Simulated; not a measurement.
# Calculated records

**A hypothetical structure for Nb2TlSe4**

The structure is trigonal, space group P3m1 (No. 156). The conventional cell has a = 3.496 Å, b = 3.496 Å, c = 16.249 Å, α = 90.00°, β = 90.00°, γ = 120.00°. Tl has 4 Se at 3.17 to 3.49 Å and 6 Tl at 3.50 Å nearest. Nearest to Nb lie 6 Se at 2.61 to 2.62 Å. Se has 3 Nb at 2.62 Å and 1 Tl at 3.17 Å nearest. Nearest to Se lie 3 Nb at 2.62 Å and 3 Tl at 3.49 Å. Nearest to Se lie 3 Nb at 2.61 Å. Farther neighbours and most contacts between anions are not listed.

```
Tl Nb Se
1.0
     3.49625    0.00000    0.00000
    -1.74813    3.02785    0.00000
     0.00000    0.00000   16.24880
Tl Nb Se
1 2 4
Direct
  0.00000 0.00000 0.01533
  0.66667 0.33333 0.71731
  0.00000 0.00000 0.29383
  0.00000 0.00000 0.82000
  0.66667 0.33333 0.19067
  0.66667 0.33333 0.39571
  0.00000 0.00000 0.61565
```

- method: DFT, PBE, plane-wave PAW, files of the set soft_1, scalar-relativistic, no spin, cell and ions relaxed at zero pressure; PAW set soft_1 (and 1 further level or step)
- program: unnamed code
- settings of one run: cutoff 420 eV, 9×9×2 k-mesh, Fermi-Dirac occupations, smearing width 0.05 eV, PAW set soft 1
- cost: 2 runs, 89 s in all on 4 threads of Arm Neoverse V2, shared host (the runs of this entry)
- notes: Bands cross the Fermi level, so it is a metal or semimetal at this level. The electron count is odd, which forces that without spin polarisation or a larger cell. Spin-orbit coupling is left out, which can matter for elements this heavy. The runs have no spin, and magnetism wasn’t tested.
- space group, relaxed: P3m1
- conventional cell: a = 3.496, b = 3.496, c = 16.249 Å; α = 90.0°, β = 90.0°, γ = 120.0°
- volume per atom: 24.57 Å³ (guess 23.90)

Nb2TlSe4 relaxes to P3m1 with a = 3.496, b = 3.496 and c = 16.249 Å. The guessed volume was 3 % too small.

[Logs are printed without paths, hosts, clocks, repeated set-up lines and the standing remarks that a program may print on its own settings, such as how far it seeks lower states.]

[Hosts, paths, dates, database ids (printed as entryN), source tags and the programs' standing remarks are cut or masked in the printed files.]
